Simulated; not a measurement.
# The stack of 1T-MnBr2 under Ga2S2, upper layer turned by 180° between two gates, part 2 of 4

How does the stack of 1T-MnBr2 under Ga2S2, upper layer turned by 180° take up charge from its gate?

Plane-wave DFT, PBE-D3(BJ), built-in PAW.

So far. Step 2 (Relaxing the slab): The lattice constant a goes from 3.561 to 3.668 Å.

**3. Gated layer, added electrons 0**

The slab is cut off from its images along the normal. A charged sheet stands for each gate, the layer takes the opposite charge, and a barrier ahead of the sheet keeps electrons from leaking to it. The uncharged case sets the zero; a dense mesh is needed because few carriers fill a small part of the zone.

The cell differs from the one that the last finished run ended in (c 52.165 → 51.523 Å).

input.yaml

```yaml
crystal:
  lattice:
    - [3.667770591, 0.0, 0.0]
    - [-1.8338852955, 3.176382507, 0.0]
    - [0.0, 0.0, 51.5232716994]
  atoms:
    - { symbol: Br, position: [0.6666666667, 0.3333333333, 0.393996719], spin: 0.12 }
    - { symbol: Mn, position: [0.0, 0.0, 0.4248900598], spin: 4.37 }
    - { symbol: Br, position: [0.3333333333, 0.6666666667, 0.4556462172], spin: 0.12 }
    - { symbol: S, position: [0.0, 0.0, 0.5174937524] }
    - { symbol: Ga, position: [0.3333333333, 0.6666666667, 0.5379271283] }
    - { symbol: Ga, position: [0.3333333333, 0.6666666667, 0.5855127325] }
    - { symbol: S, position: [0.0, 0.0, 0.606003281] }
  periodic: [true, true, false]
  symmetry: { detect: true }
magnetization:
  spin_polarized: true
kpoints:
  mp_grid: { grid: [36, 36, 1] }
  band_path:
    path: [[0, 0, 0], [0.5, 0, 0], [0.33333333, 0.33333333, 0], [0, 0, 0]]
    npoints: 16
hamiltonian:
  xc: pbe
  dispersion: d3bj
scf:
  occupations: { method: fermi_dirac, width: 0.05 }
  convergence: { dr2_threshold: 1.0e-10 }
output:
  forces: true
  eigenvalues: true
  dos: { projected: true, e_range: [-3, 3], de: 0.01 }
  write_potential: true
  write_density: true
  volumetric_format: npy
  elf: true
external_charges:
  - { charge: 0, barrier: 10, axis: 3, height: 33.723, sigma: 0.25 }
  - { charge: 0, barrier: 10, axis: 3, height: 17.8, sigma: 0.25 }
```

Started as:

```console
$ dft run input.yaml --threads 4 --pin off --max-ram 12288MiB --backend cpu --events-out ev --progress --plain --runs-dir out
```

Numbers of over 12 decimals in the logs are rounded to 6 here.

Log:

```text
[...]
Crystal: 7 atoms, lattice volume = 600.259 Å³
Basis set: ecut = 420 eV, 11693 PW (Γ), exchange–correlation on 50×50×720 points (8 copies of the dense FFT grid, shifted against one another)
Bands: 43, of which v1, the nominal top of the filled ones, is band 34 counted from 1 (33 counted from 0)
Symmetry: 6 space group operations
[...]
k-points: 127 of 1296 (time reversal used)
[...]
Starting moments: Σ|m| = 4.61 μB on 3 of 7 sites
[...]
SCF iter   1: F=—  HF=-18841.193860 eV  |F-HF|=—  |Δ(HF+E_count)|=         —  Δρ=1.51e-2 (↑1.51e-2 ↓9.41e-3)  dr2=2.51e0  dr2_m=3.46e-1  M=5.000 μB ∫|m|=5.002 μB  β_m=0.30  ethr=3.10e-3  ⟨swp⟩=18.1  Hψ=84396  notcnv=0  defer=98
[...]
SCF iter  14: F=-18841.857945 eV  HF=-18841.857945 eV  |F-HF|=1.42e-10  |Δ(HF+E_count)|=  1.13e-10  Δρ=4.77e-8 (↑4.77e-8 ↓4.00e-8)  dr2=5.04e-11  dr2_m=2.38e-12  M=5.000 μB ∫|m|=5.001 μB  ethr=1.00e-12  ⟨swp⟩=21.6  Hψ=103798  notcnv=0
SCF 1 converged in 14 iterations: F = -18841.857945 eV  dr2 = 5.04e-11
[...]
NSCF: frozen V_eff on 49 k-points
SCF converged after 14 iterations
Magnetization: 5.0000 μB (36.0000 up, 31.0000 down)
Absolute magnetization: 5.0002 μB (∫|ρ↑−ρ↓|, with the PAW one-centre terms)
[...]
Per-site moments (μB) at R_I (Å): [(0.123715, 1.092757), (4.367236, 1.091008), (0.122646, 1.091008), (0.00155712, 0.975504), (0.000499773, 0.975504), (0.000221978, 0.976046), (0.000410527, 0.976046)]
Free energy (F): -18841.857945 eV
[...]
Internal energy: -18841.857944 eV  (E = F + TS)
E sigma→0 (E₀):  -18841.857944 eV
Entropy (-TS):   -0.000001 eV (-0.000 meV/atom)
Fermi energy:    -4.915665 eV
[...]
--- Forces (eV/Å), atoms and charges each counted from 1 ---
  atom   1  Br    -0.00000000    -0.00000000     0.10182556
  atom   2  Mn    -0.00000000    -0.00000000     0.00587211
  atom   3  Br     0.00000000     0.00000000     0.00150896
  atom   4  S     -0.00000000    -0.00000000     0.00063740
  atom   5  Ga     0.00000000     0.00000000    -0.00213962
  atom   6  Ga     0.00000000     0.00000000    -0.01675382
  atom   7  S     -0.00000000    -0.00000000    -0.08824618
  external charge   1     0.00000000     0.00000000     0.10662876
  external charge   2     0.00000000     0.00000000    -0.10933244
  max |Σ_I F_I| component, the external charges' with the atoms': 7.31e-7 eV/Å
--- Band table (eV; the first three rows and the last of 254) ---
  k-point 0 ↑: bands = [... 30 lower, -6.9798, -6.9338, -6.9338, -5.9408, -5.4873, -5.4873, -3.7947, -2.7447, ... 5 higher]
  k-point 1 ↑: bands = [... 30 lower, -6.9838, -6.9714, -6.9389, -5.9308, -5.5137, -5.4922, -3.7404, -2.6965, ... 5 higher]
  k-point 2 ↑: bands = [... 30 lower, -7.0077, -7.0040, -6.9451, -5.9125, -5.5850, -5.5062, -3.5932, -2.5638, ... 5 higher]
  k-point 126 ↓: bands = [... 30 lower, -7.3167, -3.4442, -3.3981, -3.3909, -3.1818, -2.7408, -2.7095, -2.1571, ... 5 higher]
```

Run time: 5.7 min. Hardware: 4 threads of Arm Neoverse V2, shared host; peak memory 4.1 GiB; 23 min of CPU time.

Numbers from this step:

```yaml
site_moments: 0.1237, 4.367, 0.1226, 0.001557, 5.00e-4, 2.22e-4, 4.11e-4 μB
gap_along_the_path: 1.150 eV
gap_the_smaller_of_path_and_mesh: 1.150 eV
potential_beyond_the_upper_barrier_and_gate_less_the_barrier_from_the_fermi_level: 4.949 eV
```

Running mean over a fixed 2.7 Å (it still follows the layers) of the planar mean; beyond a gate it holds the 10 eV model barrier. Electron's electrostatic potential energy less the Fermi level against z:

```tsv
z (Å)	electron's electrostatic potential energy less the Fermi level (eV)
4	14.9
6	14.9
8	14.9
10	14.9
12	14.9
14	14.9
16	14.9
18	8.91
20	-3.06
22	-6.33
24	-2.40
26	-1.27
28	-3.57
30	-3.84
32	-0.579
34	10.9
36	14.9
38	14.9
40	14.9
42	14.9
44	14.9
46	14.9
```

The density of states has structure finer than the step of the table below, so its rows give means over 0.2 eV, whole bins alone (the curve runs from -3 to 2.56 eV). Peaks (eV: height): total -2.83: 17.6, -2.67: 11.7, -2.23: 11.2, -0.86: 9.93, 1.72: 10.6, 1.96: 8.71, 2.10: 13.6; up -2.85: 8.37, -2.67: 7.66, -2.55: 5.29, -2.41: 6.50, -2.22: 7.22, -0.86: 9.93, -0.76: 6.62; down -2.83: 9.67, 1.63: 6.37, 1.66: 6.11, 1.72: 9.60, 1.96: 6.98, 2.10: 12.1, 2.38: 6.89.

Table of density of states by energy, zero at the Fermi level of the run, which the smearing sets inside the gap; means over each step; values in states/eV a cell:

```tsv
energy (eV)	total	up	down
-2.8	11.2	5.89	5.35
-2.6	7.15	4.39	2.76
-2.4	5.98	4.56	1.42
-2.2	7.32	5.26	2.06
-2.0	2.41	1.33	1.09
-1.8	1.07	0.536	0.533
-1.6	1.01	0.519	0.493
-1.4	1.45	0.951	0.497
-1.2	3.08	2.52	0.565
-1.0	4.36	3.28	1.08
-0.8	4.95	4.95	0
-0.6	0.490	0.490	0
-0.4	0	0	0
-0.2	0	0	0
0.0	0	0	0
0.2	0	0	0
0.4	0	0	0
0.6	0.606	0	0.606
0.8	1.23	0	1.23
1.0	1.90	0	1.90
1.2	2.30	0.0465	2.25
1.4	3.39	0.452	2.94
1.6	5.72	0.938	4.79
1.8	6.00	1.47	4.53
2.0	6.94	1.74	5.19
2.2	6.89	1.67	5.22
2.4	5.45	1.48	3.98
```

Projected DOS per atom over height of the atomic layer and energy from the Fermi level. Layers: Br Mn Br S Ga Ga S from below.

Values in states/eV, 22 rows by 7 columns, each cell a mean:
```
0.15 1.41 0.16 0.55 0.87 0.86 0.55
0.29 2.65 0.30 0.61 0.91 0.91 0.61
0.22 2.33 0.21 0.62 0.93 0.93 0.63
0.06 3.94 0.05 0.42 0.65 0.65 0.42
0.07 2.54 0.07 0.23 0.38 0.33 0.21
0.05 2.14 0.05 0.02 0.02 0.02 0.02
0.03 1.47 0.03 0.00 0.00 0.00 0.00
0.02 0.87 0.02 0.00 0.00 0.00 0.00
0.00 0.01 0.00 0.00 0.00 0.00 0.00
0.00 0.00 0.00 0.00 0.00 0.00 0.00
0.00 0.00 0.00 0.00 0.00 0.00 0.00
0.00 0.00 0.00 0.00 0.00 0.00 0.00
0.14 0.16 0.14 0.00 0.00 0.00 0.00
1.13 1.88 1.15 0.30 0.09 0.09 0.27
0.58 1.16 0.59 0.48 0.17 0.16 0.45
0.23 0.46 0.18 0.36 0.19 0.18 0.39
0.00 0.01 0.00 0.30 0.20 0.19 0.31
0.06 0.00 0.06 0.30 0.24 0.24 0.31
0.89 1.12 0.88 0.75 0.50 0.50 0.84
0.72 2.89 0.69 0.75 0.29 0.28 0.73
0.79 2.47 0.83 1.49 0.23 0.20 1.41
1.44 2.69 1.54 2.08 0.35 0.32 2.04
```
Columns: height of the atomic layer (Å) from 20.3 to 31.2 (not evenly spaced); rows upwards: energy from the Fermi level (eV) from -2.98 to 2.57.

Projected DOS per atom, spin up over height of the atomic layer and energy from the Fermi level. Layers: Br Mn Br S Ga Ga S from below.

Values in states/eV, 22 rows by 7 columns, each cell a mean:
```
0.00 0.00 0.00 0.27 0.43 0.43 0.27
0.00 0.00 0.00 0.30 0.46 0.46 0.30
0.00 0.00 0.00 0.32 0.48 0.48 0.32
0.00 0.00 0.00 0.21 0.32 0.33 0.21
0.00 0.00 0.00 0.11 0.18 0.16 0.10
0.00 0.00 0.00 0.01 0.01 0.01 0.01
0.00 0.00 0.00 0.00 0.00 0.00 0.00
0.00 0.00 0.00 0.00 0.00 0.00 0.00
0.00 0.00 0.00 0.00 0.00 0.00 0.00
0.00 0.00 0.00 0.00 0.00 0.00 0.00
0.00 0.00 0.00 0.00 0.00 0.00 0.00
0.00 0.00 0.00 0.00 0.00 0.00 0.00
0.14 0.16 0.14 0.00 0.00 0.00 0.00
1.12 1.88 1.14 0.20 0.07 0.06 0.17
0.58 1.15 0.59 0.18 0.06 0.06 0.16
0.23 0.46 0.18 0.20 0.11 0.10 0.23
0.00 0.01 0.00 0.15 0.10 0.10 0.16
0.00 0.00 0.00 0.15 0.12 0.12 0.16
0.70 1.11 0.69 0.38 0.25 0.25 0.43
0.47 2.87 0.46 0.38 0.15 0.14 0.37
0.20 2.41 0.23 0.66 0.10 0.10 0.64
0.36 2.41 0.34 1.07 0.17 0.18 1.11
```
Columns: height of the atomic layer (Å) from 20.3 to 31.2 (not evenly spaced); rows upwards: energy from the Fermi level (eV) from -2.98 to 2.57.

Projected DOS per atom, spin down over height of the atomic layer and energy from the Fermi level. Layers: Br Mn Br S Ga Ga S from below.

Ten even steps from '_' (0.00 states/eV) to '@' (3.94 states/eV), each cell a mean:
```
__--____....__
__**____....__
__++____....__
__@@__________
__**__________
__++__________
__--__________
__::__________
______________
______________
______________
______________
______________
______________
______________
______________
______________
______________
____________..
______________
..__..::____..
::__--::____::
```
Columns: height of the atomic layer (Å) from 20.3 to 31.2 (not evenly spaced); rows upwards: energy from the Fermi level (eV) from -2.98 to 2.57.

Deep bands are left out, so band numbers here count from the lowest band kept and differ from the log's. The electronic bands at the labelled points (eV, zero at the Fermi level of the run, which the smearing sets inside the gap; # counts the bands kept):

```tsv
point	up #16	up #17	up #18	up #19	down #13	down #14	down #15	down #16
Γ	-1.03	-0.57	-0.57	1.12	-1.02	1.07	1.10	1.10
halfway	-1.35	-1.02	-0.75	2.00	-1.14	0.85	1.49	1.55
M	-2.24	-0.81	-0.75	1.35	-2.24	0.58	1.34	1.53
halfway	-2.24	-1.10	-0.87	1.91	-2.25	0.98	1.63	1.71
K	-2.36	-1.11	-1.10	1.74	-2.40	1.47	1.52	1.52
halfway	-1.28	-1.12	-0.94	2.57	-1.22	1.15	1.21	1.70
Γ	-1.03	-0.57	-0.57	1.12	-1.02	1.07	1.10	1.10
```

Force by atom:

```tsv
atom	x (eV/Å)	y (eV/Å)	z (eV/Å)	size
Br1	0.000	0.000	0.102	0.102
Mn2	0.000	0.000	0.006	0.006
Br3	0.000	0.000	0.002	0.002
S4	0.000	0.000	0.001	0.001
Ga5	0.000	0.000	-0.002	0.002
Ga6	0.000	0.000	-0.017	0.017
S7	0.000	0.000	-0.088	0.088
```

Spin density in the ca plane at fractional y = 0.667, with atoms of Br and Ga within 0.2 Å of it.

Values in units of 1e-2 e/Å³, 6 rows by 16 columns, each cell a mean:
```
0.7 0.7 7.4 5.2 0.4 0.2 0.0 0.0 0.0 0.0 0.0 0.0 0.0 0.0 0.0 0.0
0.7 0.7 5.9 3.9 0.5 0.2 0.0 0.0 0.0 0.0 0.0 0.0 0.0 0.0 0.0 0.0
0.3 0.4 1.7 0.9 2.1 0.8 0.1 0.0 0.0 0.0 0.0 0.0 0.0 0.0 0.0 0.0
0.2 0.1 0.2 1.6 1.5 1.3 0.1 0.0 0.0 0.0 0.0 0.0 0.0 0.0 0.0 0.0
0.2 0.2 0.4 1.3 2.2 1.2 0.1 0.0 0.0 0.0 0.0 0.0 0.0 0.0 0.0 0.0
0.4 0.5 2.9 1.5 1.4 0.6 0.0 0.0 0.0 0.0 0.0 0.0 0.0 0.0 0.0 0.0
```
Columns run along c (16.0 Å, from fractional 0.37 to 0.68 of the cell), rows up along a (3.7 Å). Atoms in or near the plane, at fractional coordinates: Br at (0.46, 0.33), Ga at (0.54, 0.33), Ga at (0.59, 0.33).

Electrostatic potential energy in the ca plane at fractional y = 0.667, with atoms of Br and Ga within 0.2 Å of it. With pseudopotentials it is smooth inside the atoms' cores, unlike the true potential.

Ten even steps from '0' (-43 eV) to '9' (10 eV), each cell a mean:
```
99988877766766667777888877667777777777667778
99988877666666667778888877667777777777666778
99988877766766677777788877767777777777767778
99988887777777776666778877776666777666677788
99988888777777764113678877764334675433567788
99988888877777760000477877742223564222367788
99988888887777750000377877642223563222357788
99988888877777761000477877753223564322367788
99988888777777775224678877764345676434577788
99988887777777777667788877776667777666677788
```
Columns run along c (16.0 Å, from fractional 0.33 to 0.64 of the cell; values clipped at the 3rd and 97th percentile), rows up along a (3.7 Å). Atoms in or near the plane, at fractional coordinates: Br at (0.46, 0.33), Ga at (0.54, 0.33), Ga at (0.59, 0.33).

ELF in the ca plane at fractional y = 0.667, with atoms of Br and Ga within 0.2 Å of it. It is the smooth field of the valence electrons, not physical close to the nuclei.

Ten even steps from '0' (0.00) to '9' (0.89), each cell a mean:
```
00001368898521112332100267776421111236777764
00001468998521111100000367877521000136788764
00001367888521113444200257776421111235777753
00000135665311147898730024554323453223565431
00000012222111379889971002332223674222232100
00000000000001588327983000121002574100221000
00000000000002686005994000120002573010121000
00000000000001588437983001221012574101221000
00000012333111379999961012332223574322333210
00000246776411136888620035665323443234666532
```
Columns run along c (16.0 Å, from fractional 0.33 to 0.64 of the cell), rows up along a (3.7 Å). Atoms in or near the plane, at fractional coordinates: Br at (0.46, 0.33), Ga at (0.54, 0.33), Ga at (0.59, 0.33).

The gap, the smaller of path and mesh, is 1.150 eV.

**4. Gated layer, added electrons 3×10¹³ per cm²**

input.yaml, the sections that differ from step 3:

```yaml
total_charge: -0.03495
kpoints:
  mp_grid: { grid: [36, 36, 1] }
output:
  forces: true
  eigenvalues: true
  write_potential: true
  write_density: true
  volumetric_format: npy
external_charges:
  - { charge: 0, barrier: 10, axis: 3, height: 33.723, sigma: 0.25 }
  - { charge: 0.017475, axis: 3, height: 35.223, sigma: 0.33 }
  - { charge: 0, barrier: 10, axis: 3, height: 17.8, sigma: 0.25 }
  - { charge: 0.017475, axis: 3, height: 16.3, sigma: 0.33 }
# crystal, magnetization, hamiltonian, scf: as in step 3
```

Log:

```text
[...]
Crystal: 7 atoms, lattice volume = 600.259 Å³
Basis set: ecut = 420 eV, 11693 PW (Γ), exchange–correlation on 50×50×720 points (8 copies of the dense FFT grid, shifted against one another)
Bands: 43, of which v1, the nominal top of the filled ones, is band 34 counted from 1 (33 counted from 0)
Symmetry: 6 space group operations
[...]
k-points: 127 of 1296 (time reversal used)
[...]
Starting moments: Σ|m| = 4.61 μB on 3 of 7 sites
[...]
SCF iter   1: F=—  HF=-18841.300186 eV  |F-HF|=—  |Δ(HF+E_count)|=         —  Δρ=1.50e-2 (↑1.50e-2 ↓9.24e-3)  dr2=2.55e0  dr2_m=3.29e-1  M=4.977 μB ∫|m|=4.979 μB  β_m=0.30  ethr=3.10e-3  ⟨swp⟩=18.3  Hψ=85460  notcnv=0  defer=91
[...]
SCF iter  15: F=-18841.993671 eV  HF=-18841.993671 eV  |F-HF|=8.73e-11  |Δ(HF+E_count)|=   1.41e-9  Δρ=4.80e-8 (↑4.80e-8 ↓3.19e-8)  dr2=8.95e-11  dr2_m=5.39e-12  M=4.965 μB ∫|m|=4.967 μB  ethr=1.00e-12  ⟨swp⟩=22.1  Hψ=93976  notcnv=0
SCF 1 converged in 15 iterations: F = -18841.993671 eV  dr2 = 8.95e-11
[...]
SCF converged after 15 iterations
Magnetization: 4.9653 μB (36.0001 up, 31.0348 down)
Absolute magnetization: 4.9656 μB (∫|ρ↑−ρ↓|, with the PAW one-centre terms)
[...]
Per-site moments (μB) at R_I (Å): [(0.119670, 1.092757), (4.345460, 1.091008), (0.118670, 1.091008), (0.00130889, 0.975504), (0.000539893, 0.975504), (0.000202058, 0.976046), (0.000396251, 0.976046)]
Free energy (F): -18841.993671 eV
[...]
Internal energy: -18841.989385 eV  (E = F + TS)
E sigma→0 (E₀):  -18841.991528 eV
Entropy (-TS):   -0.004286 eV (-0.612 meV/atom)
Fermi energy:    -3.265925 eV
[...]
--- Forces (eV/Å), atoms and charges each counted from 1 ---
  atom   1  Br    -0.00000000    -0.00000000     0.08952957
  atom   2  Mn    -0.00000000    -0.00000000     0.01112945
  atom   3  Br     0.00000000     0.00000000     0.01879568
  atom   4  S     -0.00000000    -0.00000000     0.04493347
  atom   5  Ga     0.00000000     0.00000000    -0.05219678
  atom   6  Ga     0.00000000     0.00000000    -0.06972313
  atom   7  S     -0.00000000    -0.00000000    -0.04017915
  external charge   1     0.00000000     0.00000000     0.11442728
  external charge   2     0.00000000     0.00000000    -0.00236965
  external charge   3     0.00000000     0.00000000    -0.11671673
  external charge   4     0.00000000     0.00000000     0.00236983
  max |Σ_I F_I| component, the external charges' with the atoms': 1.71e-7 eV/Å
--- Band table (eV; the first three rows and the last of 254) ---
  k-point 0 ↑: bands = [... 30 lower, -6.2650, -5.9353, -5.9353, -5.2499, -4.4210, -4.4210, -3.1113, -2.0639, ... 5 higher]
  k-point 1 ↑: bands = [... 30 lower, -6.2756, -5.9462, -5.9313, -5.2380, -4.4484, -4.4259, -3.0571, -2.0157, ... 5 higher]
  k-point 2 ↑: bands = [... 30 lower, -6.3070, -5.9668, -5.9211, -5.2130, -4.5242, -4.4397, -2.9103, -1.8830, ... 5 higher]
  k-point 126 ↓: bands = [... 30 lower, -6.6217, -2.5139, -2.3562, -2.3117, -2.2945, -1.6746, -1.6265, -1.4479, ... 5 higher]
```

Run time: 5.2 min. Hardware: 4 threads; peak memory 4.1 GiB; 21 min of CPU time.

Numbers from this step:

```yaml
energy_at_zero_smearing: -18841.9915 eV
total_moment: 4.965 μB
site_moments: 0.1197, 4.345, 0.1187, 0.001309, 5.40e-4, 2.02e-4, 3.96e-4 μB
potential_beyond_the_upper_barrier_and_gate_less_the_barrier_from_the_fermi_level: 3.100 eV
```

Site moment by atom:

```tsv
atom	site moment (μB)
Br1	0.12
Mn2	4.35
Br3	0.12
S4	0.00
Ga5	0.00
Ga6	0.00
S7	0.00
```

Force by atom:

```tsv
atom	x (eV/Å)	y (eV/Å)	z (eV/Å)	size
Br1	0.0000	0.0000	0.0895	0.0895
Mn2	0.0000	0.0000	0.0111	0.0111
Br3	0.0000	0.0000	0.0188	0.0188
S4	0.0000	0.0000	0.0449	0.0449
Ga5	0.0000	0.0000	-0.0522	0.0522
Ga6	0.0000	0.0000	-0.0697	0.0697
S7	0.0000	0.0000	-0.0402	0.0402
```

Against the uncharged case this takes +1.65 V.

**5. Gated layer, added electrons -3×10¹³ per cm²**

Changes to input.yaml since step 4:

```diff
@@ -17,3 +17,3 @@
   spin_polarized: true
-total_charge: -0.03495
+total_charge: 0.03495
 kpoints:
@@ -34,4 +34,4 @@
   - { charge: 0, barrier: 10, axis: 3, height: 33.723, sigma: 0.25 }
-  - { charge: 0.017475, axis: 3, height: 35.223, sigma: 0.33 }
+  - { charge: -0.017475, axis: 3, height: 35.223, sigma: 0.33 }
   - { charge: 0, barrier: 10, axis: 3, height: 17.8, sigma: 0.25 }
-  - { charge: 0.017475, axis: 3, height: 16.3, sigma: 0.33 }
+  - { charge: -0.017475, axis: 3, height: 16.3, sigma: 0.33 }
```

Log:

```text
[...]
Crystal: 7 atoms, lattice volume = 600.259 Å³
Basis set: ecut = 420 eV, 11693 PW (Γ), exchange–correlation on 50×50×720 points (8 copies of the dense FFT grid, shifted against one another)
Bands: 43, of which v1, the nominal top of the filled ones, is band 33 counted from 1 (32 counted from 0)
Symmetry: 6 space group operations
[...]
k-point 0 ↑: bands = [... 29 lower, -7.8328, -7.8328, -7.6931, -7.6931, -6.7047, -6.4486, -6.4486, -4.5600, ... 6 higher]
  k-point 1 ↑: bands = [... 29 lower, -7.8883, -7.8426, -7.7508, -7.7039, -6.6969, -6.4729, -6.4534, -4.5058, ... 6 higher]
  k-point 2 ↑: bands = [... 29 lower, -7.9421, -7.9068, -7.8674, -7.7355, -6.6923, -6.5309, -6.4674, -4.3587, ... 6 higher]
  k-point 126 ↓: bands = [... 29 lower, -8.2756, -8.0889, -4.4302, -4.3778, -4.3755, -3.9716, -3.7240, -3.6798, ... 6 higher]
[key lines of the parts left out:]
SCF converged after 16 iterations
Magnetization: 4.9693 μB (35.9672 up, 30.9979 down)
Free energy (F): -18841.651871 eV
Fermi energy:    -6.432120 eV
```

The job ended after 5.4 min (4 threads; peak memory 4.1 GiB; 21 min of CPU time).

Against the uncharged case this takes -1.52 V.

**6. Gated layer, added electrons 8×10¹³ per cm²**

Changes to input.yaml since step 5:

```diff
@@ -17,3 +17,3 @@
   spin_polarized: true
-total_charge: 0.03495
+total_charge: -0.093202
 kpoints:
@@ -34,4 +34,4 @@
   - { charge: 0, barrier: 10, axis: 3, height: 33.723, sigma: 0.25 }
-  - { charge: -0.017475, axis: 3, height: 35.223, sigma: 0.33 }
+  - { charge: 0.046601, axis: 3, height: 35.223, sigma: 0.33 }
   - { charge: 0, barrier: 10, axis: 3, height: 17.8, sigma: 0.25 }
-  - { charge: -0.017475, axis: 3, height: 16.3, sigma: 0.33 }
+  - { charge: 0.046601, axis: 3, height: 16.3, sigma: 0.33 }
```

Log:

```text
[...]
Crystal: 7 atoms, lattice volume = 600.259 Å³
Basis set: ecut = 420 eV, 11693 PW (Γ), exchange–correlation on 50×50×720 points (8 copies of the dense FFT grid, shifted against one another)
Bands: 44, of which v1, the nominal top of the filled ones, is band 34 counted from 1 (33 counted from 0)
Symmetry: 6 space group operations
[...]
k-point 0 ↑: bands = [... 30 lower, -4.8945, -4.4406, -4.4406, -3.9268, -2.8868, -2.8868, -1.7860, -0.7298, ... 6 higher]
  k-point 1 ↑: bands = [... 30 lower, -4.8957, -4.4479, -4.4348, -3.9132, -2.9142, -2.8916, -1.7319, -0.6816, ... 6 higher]
  k-point 2 ↑: bands = [... 30 lower, -4.9373, -4.4589, -4.4196, -3.8845, -2.9903, -2.9053, -1.5851, -0.5487, ... 6 higher]
  k-point 126 ↓: bands = [... 30 lower, -5.2759, -1.1806, -0.7995, -0.7646, -0.7505, -0.2178, -0.0635, -0.0190, ... 6 higher]
[key lines of the parts left out:]
SCF converged after 15 iterations
Magnetization: 4.9266 μB (36.0099 up, 31.0833 down)
Free energy (F): -18842.141284 eV
Fermi energy:    -1.668615 eV
```

It took 5.2 min on 4 threads; peak memory 4.2 GiB.

Against the uncharged case this takes +3.25 V.

(Continued in part 3 of 4.)

[Logs are printed without paths, hosts, clocks, repeated set-up lines and the standing remarks that a program may print on its own settings, such as how far it seeks lower states.]

[Hosts, paths, dates, database ids (printed as entryN), source tags and the programs' standing remarks are cut or masked in the printed files.]

[Maps of the electrostatic potential energy from the program leave out the sawtooth potential of an applied field or a dipole correction, so their vacuum need not be flat; planar profiles and work functions include it.]
